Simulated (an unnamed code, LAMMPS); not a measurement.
# Which site? F in place of O in glassy 68B2O3-32K2O (mol %) (83 atoms), part 2 of 4

Aim: make F in place of O at several sites of glassy 68B2O3-32K2O (mol %) (83 atoms), relax each, and compare their energies.

unnamed code; Kohn-Sham DFT, revPBE, PAW (set soft_2), plane waves.

The cell: 26 B, 12 K and 45 O. The quench rate of 100 K/ps is orders of magnitude faster than experiment. The network of bonds at the start is that of the classical potential that made the cell. Sampling is at Γ alone, for a cell whose shortest periodic width is 10 Å.

So far. Step 2 (Single point at the start): The r.m.s. force at the start is 0.93 eV/Å.

## Step 3: Relaxation

With the cell held, the atoms are moved downhill towards a nearby minimum.

The input, input.yaml:

```yaml
crystal:
  lattice:
    - [10.41178, 0.0, 0.0]
    - [0.0, 10.41178, 0.0]
    - [0.0, 0.0, 10.41178]
  atoms:
    [... the 83 atom lines of step 2 ...]
kpoints:
  mp_grid: { grid: [1, 1, 1] }
hamiltonian:
  xc: revpbe
scf:
  occupations: { method: fixed }
output:
  forces: true
relax:
  f_tol: 0.05
  max_steps: 120
```

Run with:

```
> dft run input.yaml --threads 4 --pin off --max-ram 8192MiB --backend cpu --events-out ev --progress --plain --runs-dir out
```

Numbers of over 12 decimals in the logs are rounded to 6 here.

The program printed:

```text
[...]
Crystal: 83 atoms, lattice volume = 1128.691 Å³
Basis set: ecut = 420 eV, 22119 PW (Γ), exchange–correlation on 144×144×144 points (8 copies of the dense FFT grid, shifted against one another)
Bands: 311, of which v1, the nominal top of the filled ones, is band 228 counted from 1 (227 counted from 0)
Symmetry: 1 space group operations
[...]
k-points: 1
[...]
SCF iter   1: F=—  HF=-48219.764326 eV  |F-HF|=—  |Δ(HF+E_count)|=         —  Δρ=4.92e-3  dr2=4.20e-1  ethr=1.77e-3  ⟨swp⟩=6.0  Hψ=1003  notcnv=0  defer=81
[...]
SCF iter   8: F=-48219.721318 eV  HF=-48219.721313 eV  |F-HF|=5.19e-6  |Δ(HF+E_count)|=   2.72e-5  Δρ=1.81e-5  dr2=3.69e-6  ethr=5.33e-9  ⟨swp⟩=4.0  Hψ=781  notcnv=0
SCF 1 converged in 8 iterations: F = -48219.721318 eV  dr2 = 3.69e-6
[...]
relax step   1: F+E_penalty+E_count = -48219.72131833 eV  Δ(F+E_penalty+E_count) = +0.000e0 eV  max|allowed force component| = 2.577e0 eV/Å  Δτ_max = 0.0000 Å  (8 SCF iters, dr2 threshold 6.25e-5 eV, accepted)
[... from here on, the SCF cycles and remarks between the steps are left out ...]
relax step   2: F+E_penalty+E_count = -48223.73931487 eV  Δ(F+E_penalty+E_count) = -4.018e0 eV  max|allowed force component| = 1.487e0 eV/Å  Δτ_max = 0.1949 Å  (7 SCF iters, dr2 threshold 1.00e-4 eV, accepted)
relax step   3: F+E_penalty+E_count = -48225.78202114 eV  Δ(F+E_penalty+E_count) = -2.043e0 eV  max|allowed force component| = 7.901e-1 eV/Å  Δτ_max = 0.1907 Å  (7 SCF iters, dr2 threshold 1.00e-4 eV, accepted)
relax step   4: F+E_penalty+E_count = -48226.57117612 eV  Δ(F+E_penalty+E_count) = -7.892e-1 eV  max|allowed force component| = 1.029e0 eV/Å  Δτ_max = 0.1932 Å  (7 SCF iters, dr2 threshold 1.00e-4 eV, accepted)
relax step   5: F+E_penalty+E_count = -48227.17624944 eV  Δ(F+E_penalty+E_count) = -6.051e-1 eV  max|allowed force component| = 6.200e-1 eV/Å  Δτ_max = 0.1919 Å  (7 SCF iters, dr2 threshold 1.00e-4 eV, accepted)
relax step   6: F+E_penalty+E_count = -48227.58875664 eV  Δ(F+E_penalty+E_count) = -4.125e-1 eV  max|allowed force component| = 4.731e-1 eV/Å  Δτ_max = 0.2000 Å  (7 SCF iters, dr2 threshold 1.00e-4 eV, accepted)
relax step   7: F+E_penalty+E_count = -48227.86344852 eV  Δ(F+E_penalty+E_count) = -2.747e-1 eV  max|allowed force component| = 4.687e-1 eV/Å  Δτ_max = 0.1946 Å  (7 SCF iters, dr2 threshold 8.13e-5 eV, accepted)
relax step   8: F+E_penalty+E_count = -48228.08598905 eV  Δ(F+E_penalty+E_count) = -2.225e-1 eV  max|allowed force component| = 3.783e-1 eV/Å  Δτ_max = 0.2000 Å  (7 SCF iters, dr2 threshold 1.00e-4 eV, accepted)
relax step   9: F+E_penalty+E_count = -48228.18941321 eV  Δ(F+E_penalty+E_count) = -1.034e-1 eV  max|allowed force component| = 5.036e-1 eV/Å  Δτ_max = 0.1976 Å  (7 SCF iters, dr2 threshold 9.32e-5 eV, accepted)
relax step  10: F+E_penalty+E_count = -48228.30191121 eV  Δ(F+E_penalty+E_count) = -1.125e-1 eV  max|allowed force component| = 2.493e-1 eV/Å  Δτ_max = 0.2000 Å  (7 SCF iters, dr2 threshold 1.00e-4 eV, accepted)
relax step  11: F+E_penalty+E_count = -48228.34540438 eV  Δ(F+E_penalty+E_count) = -4.349e-2 eV  max|allowed force component| = 3.218e-1 eV/Å  Δτ_max = 0.1352 Å  (7 SCF iters, dr2 threshold 1.52e-5 eV, accepted)
relax step  12: F+E_penalty+E_count = -48228.38571087 eV  Δ(F+E_penalty+E_count) = -4.031e-2 eV  max|allowed force component| = 2.333e-1 eV/Å  Δτ_max = 0.0665 Å  (6 SCF iters, dr2 threshold 2.54e-5 eV, accepted)
relax step  13: F+E_penalty+E_count = -48228.47863714 eV  Δ(F+E_penalty+E_count) = -9.293e-2 eV  max|allowed force component| = 1.946e-1 eV/Å  Δτ_max = 0.2000 Å  (7 SCF iters, dr2 threshold 2.86e-5 eV, accepted)
relax step  14: F+E_penalty+E_count = -48228.56136315 eV  Δ(F+E_penalty+E_count) = -8.273e-2 eV  max|allowed force component| = 3.285e-1 eV/Å  Δτ_max = 0.1985 Å  (7 SCF iters, dr2 threshold 1.99e-5 eV, accepted)
relax step  15: F+E_penalty+E_count = -48228.62442242 eV  Δ(F+E_penalty+E_count) = -6.306e-2 eV  max|allowed force component| = 5.309e-1 eV/Å  Δτ_max = 0.1988 Å  (7 SCF iters, dr2 threshold 7.51e-5 eV, accepted)
relax step  16: F+E_penalty+E_count = -48228.76742808 eV  Δ(F+E_penalty+E_count) = -1.430e-1 eV  max|allowed force component| = 9.339e-1 eV/Å  Δτ_max = 0.1356 Å  (7 SCF iters, dr2 threshold 1.00e-4 eV, accepted)
relax step  17: F+E_penalty+E_count = -48228.93302275 eV  Δ(F+E_penalty+E_count) = -1.656e-1 eV  max|allowed force component| = 1.321e0 eV/Å  Δτ_max = 0.1931 Å  (7 SCF iters, dr2 threshold 1.00e-4 eV, accepted)
relax step  18: F+E_penalty+E_count = -48229.15505866 eV  Δ(F+E_penalty+E_count) = -2.220e-1 eV  max|allowed force component| = 8.470e-1 eV/Å  Δτ_max = 0.2000 Å  (6 SCF iters, dr2 threshold 1.00e-4 eV, accepted)
relax step  19: F+E_penalty+E_count = -48229.38534420 eV  Δ(F+E_penalty+E_count) = -2.303e-1 eV  max|allowed force component| = 3.854e-1 eV/Å  Δτ_max = 0.1952 Å  (6 SCF iters, dr2 threshold 1.00e-4 eV, accepted)
relax step  20: F+E_penalty+E_count = -48229.56043329 eV  Δ(F+E_penalty+E_count) = -1.751e-1 eV  max|allowed force component| = 4.135e-1 eV/Å  Δτ_max = 0.1984 Å  (7 SCF iters, dr2 threshold 3.08e-5 eV, accepted)
relax step  21: F+E_penalty+E_count = -48229.69319488 eV  Δ(F+E_penalty+E_count) = -1.328e-1 eV  max|allowed force component| = 3.520e-1 eV/Å  Δτ_max = 0.1950 Å  (7 SCF iters, dr2 threshold 3.54e-5 eV, accepted)
relax step  22: F+E_penalty+E_count = -48229.81305813 eV  Δ(F+E_penalty+E_count) = -1.199e-1 eV  max|allowed force component| = 3.250e-1 eV/Å  Δτ_max = 0.2000 Å  (6 SCF iters, dr2 threshold 8.98e-5 eV, accepted)
relax step  23: F+E_penalty+E_count = -48229.95987068 eV  Δ(F+E_penalty+E_count) = -1.468e-1 eV  max|allowed force component| = 4.968e-1 eV/Å  Δτ_max = 0.1935 Å  (6 SCF iters, dr2 threshold 7.66e-5 eV, accepted)
relax step  24: F+E_penalty+E_count = -48230.18995475 eV  Δ(F+E_penalty+E_count) = -2.301e-1 eV  max|allowed force component| = 8.393e-1 eV/Å  Δτ_max = 0.1956 Å  (7 SCF iters, dr2 threshold 1.00e-4 eV, accepted)
relax step  25: F+E_penalty+E_count = -48230.48139445 eV  Δ(F+E_penalty+E_count) = -2.914e-1 eV  max|allowed force component| = 8.455e-1 eV/Å  Δτ_max = 0.1910 Å  (7 SCF iters, dr2 threshold 1.00e-4 eV, accepted)
relax step  26: F+E_penalty+E_count = -48230.33693983 eV  Δ(F+E_penalty+E_count) = +1.445e-1 eV  max|allowed force component| = 2.698e0 eV/Å  Δτ_max = 0.1947 Å  (7 SCF iters, dr2 threshold 1.00e-4 eV, rejected (line search))
relax step  27: F+E_penalty+E_count = -48230.57615697 eV  Δ(F+E_penalty+E_count) = -9.476e-2 eV  max|allowed force component| = 6.966e-1 eV/Å  Δτ_max = 0.0949 Å  (10 SCF iters, accepted)
relax step  28: F+E_penalty+E_count = -48230.60764329 eV  Δ(F+E_penalty+E_count) = -3.149e-2 eV  max|allowed force component| = 3.866e-1 eV/Å  Δτ_max = 0.1000 Å  (5 SCF iters, dr2 threshold 1.00e-4 eV, accepted)
relax step  29: F+E_penalty+E_count = -48230.62919251 eV  Δ(F+E_penalty+E_count) = -2.155e-2 eV  max|allowed force component| = 3.601e-1 eV/Å  Δτ_max = 0.1476 Å  (6 SCF iters, dr2 threshold 4.60e-5 eV, accepted)
relax step  30: F+E_penalty+E_count = -48230.64073636 eV  Δ(F+E_penalty+E_count) = -1.154e-2 eV  max|allowed force component| = 2.280e-1 eV/Å  Δτ_max = 0.0985 Å  (5 SCF iters, dr2 threshold 3.99e-5 eV, accepted)
relax step  31: F+E_penalty+E_count = -48230.63356808 eV  Δ(F+E_penalty+E_count) = +7.168e-3 eV  max|allowed force component| = 1.733e-1 eV/Å  Δτ_max = 0.2000 Å  (7 SCF iters, dr2 threshold 2.08e-5 eV, rejected (line search))
relax step  32: F+E_penalty+E_count = -48230.65754735 eV  Δ(F+E_penalty+E_count) = -1.681e-2 eV  max|allowed force component| = 1.185e-1 eV/Å  Δτ_max = 0.0682 Å  (9 SCF iters, accepted)
relax step  33: F+E_penalty+E_count = -48230.66633650 eV  Δ(F+E_penalty+E_count) = -8.789e-3 eV  max|allowed force component| = 1.376e-1 eV/Å  Δτ_max = 0.1000 Å  (7 SCF iters, dr2 threshold 3.79e-6 eV, accepted)
relax step  34: F+E_penalty+E_count = -48230.67405789 eV  Δ(F+E_penalty+E_count) = -7.721e-3 eV  max|allowed force component| = 6.146e-2 eV/Å  Δτ_max = 0.0373 Å  (5 SCF iters, dr2 threshold 5.11e-6 eV, accepted)
relax step  35: F+E_penalty+E_count = -48230.67267765 eV  Δ(F+E_penalty+E_count) = +1.380e-3 eV  max|allowed force component| = 1.186e-1 eV/Å  Δτ_max = 0.2000 Å  (9 SCF iters, rejected (line search))
relax step  36: F+E_penalty+E_count = -48230.68488591 eV  Δ(F+E_penalty+E_count) = -1.083e-2 eV  max|allowed force component| = 3.786e-2 eV/Å  Δτ_max = 0.0975 Å  (9 SCF iters, accepted)
relax step  37: F+E_penalty+E_count = -48230.68243318 eV  Δ(F+E_penalty+E_count) = +2.453e-3 eV  max|allowed force component| = 1.672e-1 eV/Å  Δτ_max = 0.0671 Å  (8 SCF iters, rejected (line search))
relax step  38: F+E_penalty+E_count = -48230.68677093 eV  Δ(F+E_penalty+E_count) = -1.885e-3 eV  max|allowed force component| = 3.690e-2 eV/Å  Δτ_max = 0.0332 Å  (8 SCF iters, accepted)
SCF converged after 8 iterations
Free energy (F): -48230.686771 eV
[...]
Internal energy: -48230.686771 eV  (E = F + TS)
E sigma→0 (E₀):  -48230.686771 eV
Fermi energy:    3.317845 eV
[...]
--- Forces (eV/Å), atoms counted from 1 ---
  atom   1  B      0.00713718     0.00625386     0.00082032
  atom   2  B     -0.01938087    -0.00304042     0.00289840
  atom   3  B     -0.00584148    -0.00338189    -0.01726757
  atom   4  B     -0.01928575    -0.00385336    -0.00535030
  atom   5  B      0.00187161    -0.00346893    -0.00536960
  atom   6  B     -0.02230082     0.02258965     0.03018410
  atom   7  B     -0.02179170    -0.00881572    -0.01484688
  atom   8  B     -0.00196779    -0.01408117    -0.00090363
  atom   9  B      0.01547867    -0.01082655    -0.00026922
  atom  10  B      0.01140615    -0.00113597    -0.00395642
  atom  11  B     -0.03690089     0.01162465     0.00206471
  atom  12  B      0.01906085     0.00908208    -0.00182516
  atom  13  B     -0.01322326    -0.01996965     0.01025090
  atom  14  B     -0.01898284    -0.00644039    -0.01738624
[...]
atom  82  O      0.00576723    -0.00240556    -0.00067892
  atom  83  O     -0.00500753     0.00252975    -0.00243673
  max |Σ_I F_I| component: 4.54e-5 eV/Å
--- Relaxed structure (38 steps of the walk, 34 accepted, 0 SCFs on fresh bases) ---
  F+E_penalty+E_count = -48230.68677093 eV   max|allowed force component| = 3.690e-2 eV/Å
  atoms:
    - { symbol: B, position: [0.629148, 0.039529, 0.417243] }
    - { symbol: B, position: [0.964649, 0.712301, 0.030895] }
    - { symbol: B, position: [0.657355, 0.293091, 0.184417] }
    - { symbol: B, position: [0.870118, 0.314949, 0.022273] }
[...]
- { symbol: O, position: [0.842322, 0.716758, 0.368382] }
```

Run time: 7.2 min. Hardware: 4 threads of Arm Neoverse N1, shared host; peak memory 1.2 GiB.

The relaxation converged after 38 steps, 11.0 eV below its start, with a largest force component of 0.037 eV/Å.

(Continued in part 3 of 4.)

[Logs are printed without paths, hosts, clocks, repeated set-up lines and the standing remarks that a program may print on its own settings, such as how far it seeks lower states.]

[Hosts, paths, dates, database ids (printed as entryN), source tags and the programs' standing remarks are cut or masked in the printed files.]
